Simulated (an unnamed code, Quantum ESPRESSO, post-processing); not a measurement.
# 2H-TaSSe, 1 layer: response to a perpendicular field, part 5 of 6

Aim: how 2H-TaSSe, 1 layer screens a field along its normal, and what the field does to its bands.

Quantum ESPRESSO 7.5; plane-wave DFT, PBE, GBRV ultrasoft pseudopotentials; geometry and cross-check by the unnamed code with PAW datasets.

So far. Step 12 (Electrostatic potential): The slope in the vacuum is -0.200 eV/Å for an applied -0.20 V/Å, as it should be. Step 13 (Bands along a path: field -0.2 V/Å): Upper empty bands that drop with the field can be states of the vacuum, held by the sawtooth; they depend on the cell's width.

## (14) Density by pp.x

plot_num = 0 writes the valence density.

f0.rho.in reads:

```
&inputpp
  prefix = 'f0'
  outdir = './out'
  filplot = 'f0.rho.dat'
  plot_num = 0
/
```

On the command line:

```bash
$ OMP_NUM_THREADS=1 mpirun -n 4 pp.x -in f0.rho.in > f0.rho.out
```

Numbers of over 12 decimals in the logs are rounded to 6 here.

Log:

```text
[banner, memory and clock lines left out]
Program POST-PROC v.7.5 starts

          URL

     ./out/f0.save/

     IMPORTANT: XC functional enforced from input :
     Exchange-correlation= PBE
                           (   1   4   3   4   0   0   0)
     Any further DFT definition will be discarded
     Please, verify this is what you really want

     negative rho (up, down):  9.656E-02 0.000E+00

     Adding external electric field

     Computed dipole along edir(3) :
        Dipole               -0.0264 Ry au,         -0.0671 Debye
        Dipole field         -0.0002 Ry au,

        Potential amp.        0.0177 Ry
        Total length         37.4157 bohr

     Calling punch_plot, plot_num =   0
     Writing data to file  f0.rho.dat
     Message from routine chdens:
     namelist plot not found or invalid, exiting
```

Read from the output:

| Quantity | Value |
| --- | --- |
| electrons by integration | 25.00 e |

Mean over planes. The valence density, planar mean by z:

```tsv
z (Å)	valence density, planar mean (e/Å³)
5	3.9e-5
6	7.6e-4
7	0.0157
8	0.233
9	0.362
10	0.799
11	0.642
12	0.395
13	0.0851
14	0.00347
15	1.4e-4
16	6.2e-6
```

Valence density in the ca plane at fractional y = 0.667, with atoms of Se and S within 0.2 Å of it. It is the smooth field of the valence electrons, not physical close to the nuclei.

Ten steps, logarithmic in the rise over the least value, from '0' (0.0 e/Å³) to '9' (1.3 e/Å³), each cell a mean:
```
00000000000000012345666787665543100000000000
00000000000000012345566787665432100000000000
00000000000000013466776777777654210000000000
00000000000000124678887666788876320000000000
00000000000000135788888667899997521000000000
00000000000001246889988767899998531000000000
00000000000000136888888767899998531000000000
00000000000000135788888667899986421000000000
00000000000000123567777677777764310000000000
```
Columns run along c (16.0 Å, from fractional 0.08 to 0.85 of the cell), rows up along a (3.4 Å). Atoms in or near the plane, at fractional coordinates: Se at (0.42, 0.33), S at (0.58, 0.33).

The density integrates to 25.000 electrons, as the 25 of the input ask.

## (15) Valence density

f2.rho.in reads:

```
&inputpp
  prefix = 'f2'
  outdir = './out'
  filplot = 'f2.rho.dat'
  plot_num = 0
/
```

On the command line:

```bash
$ OMP_NUM_THREADS=1 mpirun -n 4 pp.x -in f2.rho.in > f2.rho.out
```

## (16) Charge moved by a field of 0.2 V/Å

Read from the output:

```
largest charge moved across a plane : 0.001136 e/Å²
dipole step                         : -1.063 eV
```

Planar mean against z:

```tsv
z (Å)	planar mean (e/Å³)
2	9.5e-9
3	8.7e-8
4	8.3e-7
5	8.0e-6
6	6.6e-5
7	4.1e-4
8	5.2e-4
9	1.9e-4
10	-2.3e-4
11	1.4e-4
12	-1.6e-4
13	-7.3e-4
14	-1.5e-4
15	-1.6e-5
16	-1.4e-6
17	-1.1e-7
18	-1.0e-8
```

Running integral, electrons below z against z:

```tsv
z (Å)	running integral, electrons below z (e/Å²)
3.0	4.4e-8
3.5	1.4e-7
4.0	4.2e-7
4.5	1.3e-6
5.0	4.0e-6
5.5	1.2e-5
6.0	3.6e-5
6.5	9.8e-5
7.0	2.5e-4
7.5	5.5e-4
8.0	8.7e-4
8.5	1.0e-3
9.0	0.00109
9.5	0.00113
10.0	0.00101
10.5	0.00102
11.0	0.00110
11.5	0.00107
12.0	9.9e-4
12.5	8.1e-4
13.0	4.4e-4
13.5	1.8e-4
14.0	6.1e-5
14.5	1.9e-5
15.0	5.7e-6
15.5	1.6e-6
16.0	4.6e-7
16.5	1.3e-7
17.0	3.6e-8
```

## (17) Polarisability from the dipole between 0 and 0.1 V/A

Numbers from this step:

```
change of slope in the vacuum : 0.10000 eV/Å
polarisability a cell         : 4.251 Å³
sheet polarisability 4πα/A    : 5.316 Å
```

Table of change of the potential energy, second field less first by z:

```tsv
z (Å)	change of the potential energy, second field less first (eV)
0.0	-0.375
0.5	-0.708
1.0	-0.658
1.5	-0.608
2.0	-0.558
2.5	-0.508
3.0	-0.458
3.5	-0.408
4.0	-0.358
4.5	-0.308
5.0	-0.258
5.5	-0.208
6.0	-0.159
6.5	-0.111
7.0	-0.0678
7.5	-0.0337
8.0	-0.0145
8.5	-0.00664
9.0	-0.00341
9.5	-0.00393
10.0	-0.00298
10.5	0.00177
11.0	0.00420
11.5	0.00432
12.0	0.00721
12.5	0.0146
13.0	0.0342
13.5	0.0693
14.0	0.114
14.5	0.162
15.0	0.211
15.5	0.261
16.0	0.311
16.5	0.361
17.0	0.411
17.5	0.461
18.0	0.511
18.5	0.561
19.0	0.611
19.5	0.661
20.0	0.664
20.5	-0.156
```

## (18) Dipole against field

The dipole along the normal, dipole moment by applied field:

```tsv
applied field (V/Å)	dipole along the normal, dipole moment (e·Å)
-0.200	-0.0729
0.000	-0.0140
0.100	0.0156
0.200	0.0451
```

## (19) The same in the unnamed code: field 0.1 V/Å

A second code with its own PAW datasets, on the same atoms.

Level of this step: plane-wave DFT, PBE, unnamed-code PAW (unnamed code).

input.yaml reads:

```yaml
crystal:
  lattice:
    - [3.4064550256, 0.0, 0.0]
    - [-1.7032275128, 2.9500765891, 0.0]
    - [0.0, 0.0, 20.6245384144]
  atoms:
    - { symbol: Se, position: [0.3333333333, 0.6666666667, 0.4216392812] }
    - { symbol: Ta, position: [0.0, 0.0, 0.5053131989] }
    - { symbol: S, position: [0.3333333333, 0.6666666667, 0.5784150946] }
kpoints:
  mp_grid: { grid: [12, 12, 1] }
hamiltonian:
  xc: pbe
scf:
  occupations: { method: fermi_dirac, width: 0.054 }
  convergence: { dr2_threshold: 1.0e-09 }
efield:
  axis: 3
  dipole_correction: true
  ramp_position: 0.97
  ramp_width: 0.04
  amplitude: 0.1
output:
  write_potential: true
  write_density: true
  volumetric_format: npy
```

On the command line:

```bash
$ dft run input.yaml --threads 4 --pin off --max-ram 8192MiB --backend cpu --events-out ev --progress --plain --runs-dir out
```

Log:

```text
[...]
Crystal: 3 atoms, lattice volume = 207.262 Å³
Basis set: ecut = 420 eV, 4077 PW (Γ)
Bands: 22, of which v1, the nominal top of the filled ones, is band 18 counted from 1 (17 counted from 0)
Symmetry: 6 space group operations
[...]
k-points: 19 of 144 (time reversal used)
[...]
SCF iter   1: F=—  HF=-16306.675156 eV  |F-HF|=—  |Δ(HF+E_count)|=         —  Δρ=2.41e-2  dr2=1.63e0  ethr=3.10e-3  p=0.031 e·Å  D=2.66e-2 V/Å  ΔV_dip=-0.55 eV  dr2_dipole=1.44e-2  V_vac-E_F(+/−)=7.10/5.76 eV  ⟨swp⟩=8.8  Hψ=2350  notcnv=0
[...]
SCF iter  11: F=-16306.218314 eV  HF=-16306.218314 eV  |F-HF|=6.42e-10  |Δ(HF+E_count)|=   3.11e-9  Δρ=3.88e-7  dr2=2.13e-10  ethr=2.86e-12  p=0.016 e·Å  D=1.35e-2 V/Å  ΔV_dip=-0.28 eV  dr2_dipole=1.03e-12  V_vac-E_F(+/−)=6.36/4.76 eV  ⟨swp⟩=3.9  Hψ=1426  notcnv=0
SCF 1 converged in 11 iterations: F = -16306.218314 eV  dr2 = 2.13e-10
[...]
WARN: The output density's exchange-correlation potential varies sharply where the density is thin. Do not read a vacuum level from v_tot or v_xc, or from such a field of the output density. On a cell that repeats whose density bears no net charge and no dipole along the vacuum's axis use v_es (v_loc + v_h of the components); under efield.dipole_correction with no amplitude use v_es + v_field, which holds any externa [...]
SCF converged after 11 iterations
Free energy (F): -16306.218314 eV
[...]
Internal energy: -16306.194065 eV  (E = F + TS)
E sigma→0 (E₀):  -16306.206189 eV
Entropy (-TS):   -0.024249 eV (-8.083 meV/atom)
Fermi energy:    -0.773735 eV
Dipole field:    D = 0.013538 V/Å  (p = 0.015507 e·Å, saw-weighted, corrected)
Work function:   not extracted (applied field tilts the vacuum); planar V_es + V_field profile in the machine report
[...]
--- Band table (eV; the first three rows and the last of 19) ---
  k-point 0: bands = [... 14 lower, -2.4294, -1.7010, -1.7010, 0.1460, 2.3979, 2.3979, 2.5252, 2.5252]
  k-point 1: bands = [... 14 lower, -2.5782, -1.8239, -1.7610, 0.0528, 2.1897, 2.4004, 2.4346, 2.6055]
  k-point 2: bands = [... 14 lower, -3.0939, -2.0490, -1.9000, -0.2850, 1.9134, 2.2737, 2.4419, 3.0633]
  k-point 18: bands = [... 14 lower, -4.2260, -3.5504, -2.5246, -0.1690, 1.3862, 3.1650, 3.5671, 4.6635]
```

Elapsed: 2.3 s, on 4 threads; peak memory 0.52 GiB; 8.4 s of CPU time.

Read from the output:

```
free energy             : -16306.2183 eV
energy at zero smearing : -16306.2062 eV
smearing term TS        : 0.02425 eV
Fermi energy            : -0.7737 eV
dipole along the normal : 0.01551 e·Å
```

At 0.1 V/Å the unnamed code's dipole is 0.0155 e Å against 0.0156 from pw.x.

## (20) Cross-check with the unnamed code: field -0.1 V/Å

input.yaml is the input of step 19 with these lines changed:

```diff
@@ -21,3 +21,3 @@
   ramp_width: 0.04
-  amplitude: 0.1
+  amplitude: -0.1
 output:
```

Log:

```text
[...]
Crystal: 3 atoms, lattice volume = 207.262 Å³
Basis set: ecut = 420 eV, 4077 PW (Γ)
Bands: 22, of which v1, the nominal top of the filled ones, is band 18 counted from 1 (17 counted from 0)
Symmetry: 6 space group operations
[...]
k-points: 19 of 144 (time reversal used)
[...]
--- Band table (eV; the first three rows and the last of 19) ---
  k-point 0: bands = [... 14 lower, -2.4394, -1.7176, -1.7176, 0.1149, 2.3787, 2.3787, 2.5037, 2.5037]
  k-point 1: bands = [... 14 lower, -2.5905, -1.8396, -1.7750, 0.0230, 2.1830, 2.3657, 2.4170, 2.5821]
  k-point 2: bands = [... 14 lower, -3.1086, -2.0623, -1.9120, -0.3120, 1.9091, 2.2546, 2.4009, 3.0414]
  k-point 18: bands = [... 14 lower, -4.2503, -3.5695, -2.5427, -0.1882, 1.3642, 3.1469, 3.5506, 4.6443]
[key lines of the parts left out:]
SCF converged after 11 iterations
Free energy (F): -16306.221109 eV
Fermi energy:    -0.797032 eV
Dipole field:    D = -0.037939 V/Å  (p = -0.043455 e·Å, saw-weighted, corrected)
```

Elapsed: 2.4 s, on 4 threads; peak memory 0.53 GiB.

Read from the output:

```
free energy             : -16306.2211 eV
energy at zero smearing : -16306.2090 eV
smearing term TS        : 0.02413 eV
Fermi energy            : -0.7970 eV
dipole along the normal : -0.04346 e·Å
```

## (21) Dipole against field, the unnamed code

The dipole along the normal, dipole moment by applied field:

```tsv
applied field (V/Å)	dipole along the normal, dipole moment (e·Å)
-0.1000	-0.0435
0.0000	-0.0140
0.1000	0.0155
```

(Continued in part 6 of 6.)

[Logs are printed without paths, hosts, clocks, repeated set-up lines and the standing remarks that a program may print on its own settings, such as how far it seeks lower states.]

[Hosts, paths, dates, database ids (printed as entryN), source tags and the programs' standing remarks are cut or masked in the printed files.]

[Maps of the electrostatic potential energy from the unnamed code leave out the sawtooth potential of an applied field or a dipole correction, so their vacuum need not be flat; planar profiles and work functions include it.]
